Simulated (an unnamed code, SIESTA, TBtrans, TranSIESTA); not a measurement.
# two Ir(111) faces with their outer planes 4.4 Å apart: electron transport

Which level of theory is enough for the transmission of two Ir(111) faces with their outer planes 4.4 Å apart? The current runs along the third cell vector; the first and last atoms are layers of the leads.

Main program and level: SIESTA 5.4.2, TranSIESTA 5.4.2, TBtrans 5.4.2 and the unnamed code; PBE, numerical atomic orbitals (DZP), PseudoDojo norm-conserving files converted to PSML; other levels are named step by step, in the first sound run; inputs show where later runs differ.

**1. Set-up**

The cell holds 12 atoms: 12 Ir. Its edges and angles: a = 2.737 Å, b = 2.737 Å, c = 28.978 Å, α = 90.0°, β = 90.0°, γ = 60.0°. Regions: left electrode layer, 3 atoms (3 Ir); scattering region, 6 atoms (6 Ir); right electrode layer, 3 atoms (3 Ir). The structure's axis is c.

Coordinates:

```xyz
12
Lattice="2.7365 0.0000 0.0000 1.3683 2.3699 0.0000 0.0000 0.0000 28.9778" Properties=species:S:1:pos:R:3 pbc="T T T"
Ir    0.0000    0.0000    1.1172
Ir    1.3683    0.7900    3.3515
Ir    2.7365    1.5799    5.5859
Ir    0.0000    0.0000    7.8202
Ir    1.3683    0.7900   10.0546
Ir    2.7365    1.5799   12.2889
Ir    0.0000    0.0000   16.6889
Ir    1.3683    0.7900   18.9232
Ir    2.7365    1.5799   21.1576
Ir    0.0000    0.0000   23.3919
Ir    1.3683    0.7900   25.6263
Ir    2.7365    1.5799   27.8606
```

**2. One principal layer of the lead**

First the electrode alone: a periodic run of one principal layer, saved for the self-energies. Its Fermi level is the reference for all that follows.

Contents of ELEC.fdf:

```
SystemLabel ELEC
NumberOfAtoms 3
NumberOfSpecies 1
%block ChemicalSpeciesLabel
  1 77 Ir
%endblock ChemicalSpeciesLabel
LatticeConstant 1.0 Ang
%block LatticeVectors
  2.736503 0.000000 0.000000
  1.368252 2.369881 0.000000
  0.000000 0.000000 6.703037
%endblock LatticeVectors
AtomicCoordinatesFormat Ang
%block AtomicCoordinatesAndAtomicSpecies
  0.000000 0.000000 1.117173 1
  1.368252 0.789960 3.351518 1
  2.736503 1.579921 5.585864 1
%endblock AtomicCoordinatesAndAtomicSpecies
XC.Functional GGA
XC.Authors PBE
PAO.BasisSize DZP
PAO.EnergyShift 0.01 Ry
PAO.SplitNorm 0.15
Mesh.Cutoff 300 Ry
ElectronicTemperature 300 K
Spin non-polarized
MaxSCFIterations 200
SCF.MustConverge true
SCF.DM.Tolerance 0.0001
SCF.H.Tolerance 0.001 eV
SCF.Mixer.Method Pulay
SCF.Mixer.Weight 0.05
SCF.Mixer.History 10
WriteMullikenPop 1
%block kgrid.MonkhorstPack
  10 0 0 0.0
  0 10 0 0.0
  0 0 14 0.0
%endblock kgrid.MonkhorstPack
Diag.ParallelOverK true
TS.HS.Save true
TS.DE.Save true
```

Launch:

```
> OMP_NUM_THREADS=1 mpirun -n 4 siesta ELEC.fdf > dzp.lead.out
```

Log:

```text
[set-up: chosen lines alone; mixer, timer, moment and ruler lines and repeats of a warning are left out throughout]
                           *  WELCOME TO SIESTA  *
reinit: Reading from file ELEC.fdf
reinit: System Label: ELEC
Semicore shell(s) with  8 electrons included in the valence for Ir
%block PAO.Basis                 # Define Basis set
# WARNING: This information might be incomplete!
Ir                    5                    # Species label, number of l-shells
 n=5   0   1                         # n, l, Nzeta
   2.552
   1.000
 n=6   0   2                         # n, l, Nzeta
   5.960      4.325
   1.000      1.000
 n=5   1   1                         # n, l, Nzeta
   3.009
   1.000
 n=6   1   1                         # n, l, Nzeta
   5.960
   1.000
 n=5   2   2                         # n, l, Nzeta
   4.830      3.273
   1.000      1.000
%endblock PAO.Basis
siesta: System type = bulk
initatomlists: Number of atoms, orbitals, and projectors:      3    57    96
redata: Spin configuration                          = none
redata: Mesh Cutoff                                 =   300.0000 Ry
redata: Max. number of SCF Iter                     =      200
Total number of electrons:    51.000000
siesta: k-grid: Number of k-points = 760
Attempting to read DM from file... Failed...
InitMesh: MESH = 30 x 30 x 72 = 64800
InitMesh: Mesh cutoff (required, used) =   300.000   318.877 Ry
[...]
iscf     Eharris(eV)        E_KS(eV)     FreeEng(eV)     dDmax    Ef(eV) dHmax(eV)
   scf:    1    -9450.890556    -9392.293867    -9392.298752  1.847895  0.755101  8.622790
   scf:    2    -9394.086833    -9393.201112    -9393.206111  0.062303  0.562540  7.822397
   scf:    3    -9399.392249    -9397.331845    -9397.338547  0.584366 -1.341195  0.091643
   scf:    4    -9397.335403    -9397.334639    -9397.341278  0.014755 -1.286039  0.225988
   scf:    5    -9397.340208    -9397.337570    -9397.344208  0.020800 -1.313720  0.012367
   scf:    6    -9397.337230    -9397.337438    -9397.344041  0.002280 -1.304071  0.050246
   scf:    7    -9397.337673    -9397.337591    -9397.344213  0.003571 -1.316808  0.007224
   scf:    8    -9397.337596    -9397.337593    -9397.344212  0.000196 -1.317236  0.006413
   scf:    9    -9397.337593    -9397.337593    -9397.344214  0.000697 -1.319376  0.000790
mix: Pulay -- inversion failed, > SVD [rank/size] 4 / 8
   scf:   10    -9397.337593    -9397.337593    -9397.344214  0.000107 -1.318980  0.002190
   scf:   11    -9397.337593    -9397.337593    -9397.344214  0.000058 -1.319153  0.001757
   scf:   12    -9397.337593    -9397.337593    -9397.344214  0.000137 -1.319542  0.000893
   scf:   13    -9397.337592    -9397.337593    -9397.344214  0.000099 -1.319856  0.000010
SCF Convergence by DM+H criterion
max |DM_out - DM_in|         :     0.0000986492
max |H_out - H_in|      (eV) :     0.0000102169
SCF cycle converged after 13 iterations
[...]
siesta: E_KS(eV) =            -9397.3376
[...]
Max    0.000011    constrained
[...]
siesta: Final energy (eV):
siesta:  Band Struct. =   -1629.778564
siesta:       Kinetic =    2622.055575
siesta:       Hartree =    1211.945550
siesta:         Edftu =       0.000000
siesta:       Eso     =       0.000000
siesta:    Ext. field =       0.000000
siesta:         Exch. =   -1671.471693
siesta:         Corr. =    -111.625447
siesta:     Bulk bias =       0.000000
siesta:   Exch.-corr. =   -1783.097141
siesta:  Ion-electron =   -5404.592903
siesta:       Ion-ion =   -6043.648674
siesta:       Ekinion =       0.000000
siesta: D3 dispersion =       0.000000
siesta:         Total =   -9397.337593
siesta:         Fermi =      -1.319856
[...]
WARNING: BASIS_ENTHALPY and BASIS_HARRIS_ENTHALPY files are deprecated. They will be removed in future releases.
[...]
Mulliken Atomic Populations:
Atom #   charge [q] valence [e]  Species
     1     0.000000   17.000000  Ir
     2    -0.000000   17.000000  Ir
     3     0.000000   17.000000  Ir
--------------------
 Total    -0.000000
[...]
Job completed
Job completed
```

Run time: 13 s. Hardware: 4 MPI ranks of Arm Neoverse V2, shared host; peak memory 0.66 GiB.

This step gave:

| Property | Result |
| --- | --- |
| free energy | -9397.3442 eV |
| Fermi energy | -1.320 eV |
| orbitals | 57 |
| largest coupling past the next principal layer | 0 eV |

SIESTA lists orbital radii in bohr. The longest on the lead's atoms, 5.96 bohr, is 3.15 Å, so two such orbitals overlap up to 6.31 Å; the nearest atoms of layers two apart are 9.08 Å apart. The projectors of the pseudopotentials let the Hamiltonian reach a little farther than the overlap.

A principal layer may touch only the next one. The stored Hamiltonian has no element past the next layer.

**3. The junction at zero bias, case PBE, DZP**

This step: PBE, numerical atomic orbitals (DZP), PseudoDojo norm-conserving files converted to PSML; open system by non-equilibrium Green functions (TranSIESTA 5.4.2).

Now the junction itself. A periodic cycle gives a start, then the density is found from Green functions with open boundaries, summed on a complex contour that starts below the deepest valence shell.

Contents of DEV.fdf:

```
SystemLabel DEV
NumberOfAtoms 12
NumberOfSpecies 1
%block ChemicalSpeciesLabel
  1 77 Ir
%endblock ChemicalSpeciesLabel
LatticeConstant 1.0 Ang
%block LatticeVectors
  2.736503 0.000000 0.000000
  1.368252 2.369881 0.000000
  0.000000 0.000000 28.977801
%endblock LatticeVectors
AtomicCoordinatesFormat Ang
%block AtomicCoordinatesAndAtomicSpecies
  0.000000 0.000000 1.117173 1
  1.368252 0.789960 3.351518 1
  2.736503 1.579921 5.585864 1
  0.000000 0.000000 7.820209 1
  1.368252 0.789960 10.054555 1
  2.736503 1.579921 12.288900 1
  0.000000 0.000000 16.688900 1
  1.368252 0.789960 18.923246 1
  2.736503 1.579921 21.157592 1
  0.000000 0.000000 23.391937 1
  1.368252 0.789960 25.626283 1
  2.736503 1.579921 27.860628 1
%endblock AtomicCoordinatesAndAtomicSpecies
XC.Functional GGA
XC.Authors PBE
PAO.BasisSize DZP
PAO.EnergyShift 0.01 Ry
PAO.SplitNorm 0.15
Mesh.Cutoff 300 Ry
ElectronicTemperature 300 K
Spin non-polarized
MaxSCFIterations 200
SCF.MustConverge true
SCF.DM.Tolerance 0.002
SCF.H.Tolerance 0.03 eV
TS.SCF.DM.Tolerance 0.0001
TS.SCF.H.Tolerance 2.205e-04 Ry
SCF.Mixer.Method Pulay
SCF.Mixer.Weight 0.05
SCF.Mixer.History 10
WriteMullikenPop 1
%block kgrid.MonkhorstPack
  10 0 0 0.0
  0 10 0 0.0
  0 0 2 0.0
%endblock kgrid.MonkhorstPack
%block TS.Elecs
  Left
  Right
%endblock TS.Elecs
%block TS.Elec.Left
  HS ELEC.TSHS
  DM-init bulk
  chemical-potential Left
  semi-inf-direction -A3
  electrode-position 1
  bulk true
  Eta 0.0001 eV
  Out-of-core true
  tbt.Out-of-core false
%endblock TS.Elec.Left
%block TS.Elec.Right
  HS ELEC.TSHS
  DM-init bulk
  chemical-potential Right
  semi-inf-direction +A3
  electrode-position end -1
  bulk true
  Eta 0.0001 eV
  Out-of-core true
  tbt.Out-of-core false
%endblock TS.Elec.Right
%block TS.ChemPots
  Left
  Right
%endblock TS.ChemPots
%block TS.ChemPot.Left
  mu V/2
  contour.eq
    begin
      C-Left
      T-Left
    end
%endblock TS.ChemPot.Left
%block TS.Contour.C-Left
  part circle
  from -120.0 eV + V/2 to -10 kT + V/2
  points 40
  method g-legendre
%endblock TS.Contour.C-Left
%block TS.Contour.T-Left
  part tail
  from prev to inf
  points 10
  method g-fermi
%endblock TS.Contour.T-Left
%block TS.ChemPot.Right
  mu -V/2
  contour.eq
    begin
      C-Right
      T-Right
    end
%endblock TS.ChemPot.Right
%block TS.Contour.C-Right
  part circle
  from -120.0 eV - V/2 to -10 kT - V/2
  points 40
  method g-legendre
%endblock TS.Contour.C-Right
%block TS.Contour.T-Right
  part tail
  from prev to inf
  points 10
  method g-fermi
%endblock TS.Contour.T-Right
TS.Elecs.Neglect.Principal true
TS.Contours.Eq.Pole 2.5 eV
%block TS.Contours.nEq
  neq
%endblock TS.Contours.nEq
%block TS.Contour.nEq.neq
  part line
  from -|V|/2 - 5 kT to |V|/2 + 5 kT
  delta 0.02 eV
  method mid-rule
%endblock TS.Contour.nEq.neq
Diag.ParallelOverK true
SaveElectrostaticPotential true
DM.UseSaveDM true
SolutionMethod transiesta
TS.Voltage 0 eV
TS.SCF.dQ.Converge false
TS.Contours.nEq.Eta 0.005 eV
```

Launch:

```
> OMP_NUM_THREADS=1 mpirun -n 4 siesta DEV.fdf > dzp.scf0.out
```

Log:

```text
[set-up: chosen lines alone; mixer, timer, moment and ruler lines and repeats of a warning are left out throughout]
                           *  WELCOME TO SIESTA  *
reinit: Reading from file DEV.fdf
reinit: System Label: DEV
Semicore shell(s) with  8 electrons included in the valence for Ir
# WARNING: This information might be incomplete!
siesta: System type = bulk
initatomlists: Number of atoms, orbitals, and projectors:     12   228   384
redata: Spin configuration                          = none
redata: Mesh Cutoff                                 =   300.0000 Ry
redata: Max. number of SCF Iter                     =      200
Total number of electrons:   204.000000
siesta: k-grid: Number of k-points = 116
Electrode: Left has very few k-points in the semi-infinite direction, at least 20 is recommended.
ts: Voltage                                         =    0.0000 Volts
ts: Electronic temperature                          =  300.000000 K
ts: Solution method                                 =    BTD
ts:           >> Electrodes <<
ts: >> Left
ts:   Semi-infinite direction for electrode         = negative wrt. E3
ts:   Chemical shift                                =    0.000000 eV
ts:   Electronic temperature                        =  300.000000 K
ts:   Bulk H, S in electrode region                 =    T
ts: >> Right
ts:   Semi-infinite direction for electrode         = positive wrt. E3
ts:   Chemical shift                                =    0.000000 eV
ts:   Electronic temperature                        =  300.000000 K
ts:   Bulk H, S in electrode region                 =    T
ts:            >> Residual contour <<
ts:    Number of poles                              =   16
ts:          >> Equilibrium contour <<
 Left principal cell is perfect!
 Right principal cell is perfect!
Attempting to read DM, EDM from TSDE file... Failed...
Attempting to read DM from file... Failed...
transiesta: Initialization run using siesta
InitMesh: MESH = 30 x 30 x 320 = 288000
InitMesh: Mesh cutoff (required, used) =   300.000   337.032 Ry
[...]
iscf     Eharris(eV)        E_KS(eV)     FreeEng(eV)     dDmax    Ef(eV) dHmax(eV)
   scf:    1   -37500.676160   -37466.389726   -37466.410501  1.872496  0.487641148.975313
   scf:    2   -13559.311517   -30091.555086   -30091.575591  1.636607  3.899125**********
   scf:    3   -39252.279567   -37408.473918   -37408.500168  1.030602  0.612483216.129875
   scf:    4   -37604.734915   -37566.610472   -37566.637997  0.251187  0.409632 44.182504
   scf:    5   -37567.826442   -37567.275197   -37567.303384  0.046675  0.275532 48.314875
   scf:    6   -37586.883587   -37583.287372   -37583.311712  0.354405 -1.341478 13.854985
   scf:    7   -37572.507510   -37582.576953   -37582.604858  0.271539 -2.179759 36.739268
   scf:    8   -37583.571411   -37583.237872   -37583.265965  0.017568 -2.249166 32.640193
   scf:    9   -37547.756787   -37577.434962   -37577.457825  0.130644 -2.706325 54.811510
   scf:   10   -37581.735858   -37579.663123   -37579.686262  0.010126 -2.681455 47.801705
   scf:   11   -37577.111943   -37578.412326   -37578.435256  0.004775 -2.697741 51.700548
   scf:   12   -37572.302963   -37584.781919   -37584.810683  0.071808 -2.433787 25.760720
   scf:   13   -37585.709919   -37586.838303   -37586.864118  0.036476 -2.543811  5.507570
   scf:   14   -37586.954528   -37586.941560   -37586.967924  0.006424 -2.533220  0.374710
   scf:   15   -37586.942707   -37586.942474   -37586.968896  0.000606 -2.533873  0.109917
   scf:   16   -37586.943174   -37586.942870   -37586.969323  0.000700 -2.535346  0.262044
   scf:   17   -37586.945781   -37586.944448   -37586.970916  0.002313 -2.541685  0.050366
   scf:   18   -37586.946202   -37586.945446   -37586.971950  0.003441 -2.550340  0.189877
   scf:   19   -37586.945587   -37586.945535   -37586.972049  0.000248 -2.549615  0.102710
   scf:   20   -37586.945638   -37586.945607   -37586.972134  0.000461 -2.550371  0.013911
SCF Convergence by DM+H criterion
max |DM_out - DM_in|         :     0.0004606370
max |H_out - H_in|      (eV) :     0.0139105242
SCF cycle converged after 20 iterations
[...]
*  WELCOME TO TRANSIESTA  *
[...]
transiesta: Initializing bulk DM in electrodes.
[...]
transiesta: Charge distribution, target =    204.00000
Total charge                  [Q]  :    203.99303
Device                        [D]  :    101.50883
Left                          [E1] :    50.50633
Left                 / device [C1] :     0.48893
Right                         [E2] :    50.50633
Right                / device [C2] :     0.48894
Other                         [O]  :      0.49367
Excess charge                [dQ]  : -6.96947E-03
ts-q:         D        E1        C1        E2        C2         dQ
ts-q:   101.460    50.506     0.511    50.506     0.515 -0.786E-02
[...]
iscf     Eharris(eV)        E_KS(eV)     FreeEng(eV)     dDmax    Ef(eV) dHmax(eV)
ts-scf:    1   -43775.785272   -43775.270123   -43775.270123  0.015211 -2.550371  3.149370
ts-q:   102.155    50.506     0.542    50.506     0.516  0.720E+00
ts-scf:    2   -43751.944161   -43772.493921   -43772.493921  0.084037 -2.550371 37.644722
ts-q:   101.530    50.506     0.486    50.506     0.478 -0.147E-03
ts-scf:    3   -43772.614502   -43774.139190   -43774.139190  0.069006 -2.550371  4.423899
ts-q:   101.505    50.506     0.495    50.506     0.502  0.851E-02
ts-scf:    4   -43775.445315   -43774.854402   -43774.854402  0.014299 -2.550371  0.889893
ts-q:   101.501    50.506     0.499    50.506     0.499  0.538E-02
ts-scf:    5   -43774.887120   -43774.876703   -43774.876703  0.002358 -2.550371  0.167914
ts-q:   101.506    50.506     0.495    50.506     0.496  0.338E-02
ts-scf:    6   -43774.661391   -43774.770161   -43774.770161  0.002221 -2.550371  0.061687
ts-q:   101.507    50.506     0.495    50.506     0.495  0.278E-02
ts-scf:    7   -43774.741065   -43774.755932   -43774.755932  0.000596 -2.550371  0.030317
ts-q:   101.507    50.506     0.494    50.506     0.494  0.171E-02
ts-scf:    8   -43774.731869   -43774.744412   -43774.744412  0.000588 -2.550371  0.035816
ts-q:   101.508    50.506     0.494    50.506     0.493  0.123E-02
ts-scf:    9   -43774.926755   -43774.835828   -43774.835828  0.001141 -2.550371  0.026398
ts-q:   101.509    50.506     0.495    50.506     0.495  0.538E-02
ts-scf:   10   -43774.985082   -43774.908652   -43774.908652  0.001061 -2.550371  0.094747
ts-q:   101.508    50.506     0.494    50.506     0.494  0.229E-02
ts-scf:   11   -43774.822283   -43774.866939   -43774.866939  0.000756 -2.550371  0.006402
ts-q:   101.508    50.506     0.494    50.506     0.494  0.217E-02
ts-scf:   12   -43774.862178   -43774.864616   -43774.864616  0.000018 -2.550371  0.005744
ts-q:   101.508    50.506     0.494    50.506     0.494  0.219E-02
ts-scf:   13   -43774.847054   -43774.855823   -43774.855823  0.000085 -2.550371  0.002527
SCF Convergence by DM+H criterion
max |DM_out - DM_in|         :     0.0000849963
max |H_out - H_in|      (eV) :     0.0025270648
     Q(TS) - Q(dev)          :     0.0021943711
SCF cycle converged after 13 iterations
[...]
siesta: E_KS(eV) =           -37587.0383
[...]
Max    0.348124    constrained
[...]
Max    0.348124    constrained
[...]
transiesta: Charge distribution, target =    204.00000
Total charge                  [Q]  :    204.00219
Device                        [D]  :    101.50781
Left                          [E1] :    50.50633
Left                 / device [C1] :     0.49403
Right                         [E2] :    50.50633
Right                / device [C2] :     0.49402
Other                         [O]  :      0.49367
Excess charge                [dQ]  :  2.19437E-03
[...]
siesta: Final energy (eV):
siesta:  Band Struct. =   -6747.409100
siesta:       Kinetic =   10486.397205
siesta:       Hartree =   12727.844807
siesta:         Edftu =       0.000000
siesta:       Eso     =       0.000000
siesta:    Ext. field =       0.000000
siesta:         Exch. =   -6683.747059
siesta:         Corr. =    -445.265763
siesta:     Bulk bias =       0.000000
siesta:   Exch.-corr. =   -7129.012823
siesta:  Ion-electron =  -37609.640962
siesta:       Ion-ion =  -16062.626495
siesta:       Ekinion =       0.000000
siesta: D3 dispersion =       0.000000
siesta:         Total =  -37587.038267
ts:         E-dN  =       0.000000
ts:     Band Stru =   -3359.056905
ts:       Kinetic =    5253.020164
ts:      Ion-elec =  -38564.081476
ts:         Total =  -43774.855823
siesta:         Fermi =      -2.550371
siesta: Atomic forces (eV/Ang):
siesta:      1    0.000000   -0.000000   -0.006073
siesta:      2    0.000054   -0.000014    0.026924
siesta:      3    0.000000   -0.000003    0.246903
siesta:      4   -0.000002   -0.000002    0.145440
siesta:      5   -0.000002    0.000003    0.348069
siesta:      6   -0.000013   -0.000009   -0.007364
siesta:      7    0.000015    0.000007    0.007445
siesta:      8   -0.000003    0.000002   -0.348124
siesta:      9    0.000004   -0.000000   -0.145681
siesta:     10    0.000002    0.000001   -0.246827
siesta:     11    0.000057   -0.000013   -0.026796
siesta:     12    0.000002   -0.000002    0.006084
siesta: ----------------------------------------
siesta:    Tot    0.000114   -0.000029   -0.000000
[...]
WARNING: BASIS_ENTHALPY and BASIS_HARRIS_ENTHALPY files are deprecated. They will be removed in future releases.
[...]
Mulliken Atomic Populations:
Atom #   charge [q] valence [e]  Species
     1     0.000000   17.000000  Ir
     2    -0.000014   17.000014  Ir
     3    -0.000169   17.000169  Ir
     4    -0.004511   17.004511  Ir
     5     0.000570   16.999430  Ir
     6     0.003029   16.996971  Ir
     7     0.003025   16.996975  Ir
     8     0.000549   16.999451  Ir
     9    -0.004499   17.004499  Ir
    10    -0.000161   17.000161  Ir
    11    -0.000013   17.000013  Ir
    12     0.000000   17.000000  Ir
--------------------
 Total    -0.002194
[...]
Job completed
Job completed
```

Run time: 84 s. Hardware: 4 MPI ranks; peak memory 0.84 GiB.

Numbers from this step:

```yaml
orbitals: 228
excess_charge_of_the_open_region: 0.00219 e
```

The open region is not held to a fixed charge; it ends 0.0022 electron over neutrality, which is small.

(Continued in part 2 of 4.)

[Logs are printed without paths, hosts, clocks, repeated set-up lines and the standing remarks that a program may print on its own settings, such as how far it seeks lower states.]

[Hosts, paths, dates, database ids (printed as entryN), source tags and the programs' standing remarks are cut or masked in the printed files.]

[The hand estimate by Mott's formula is printed only where it lies within 25 % of the full integral.]
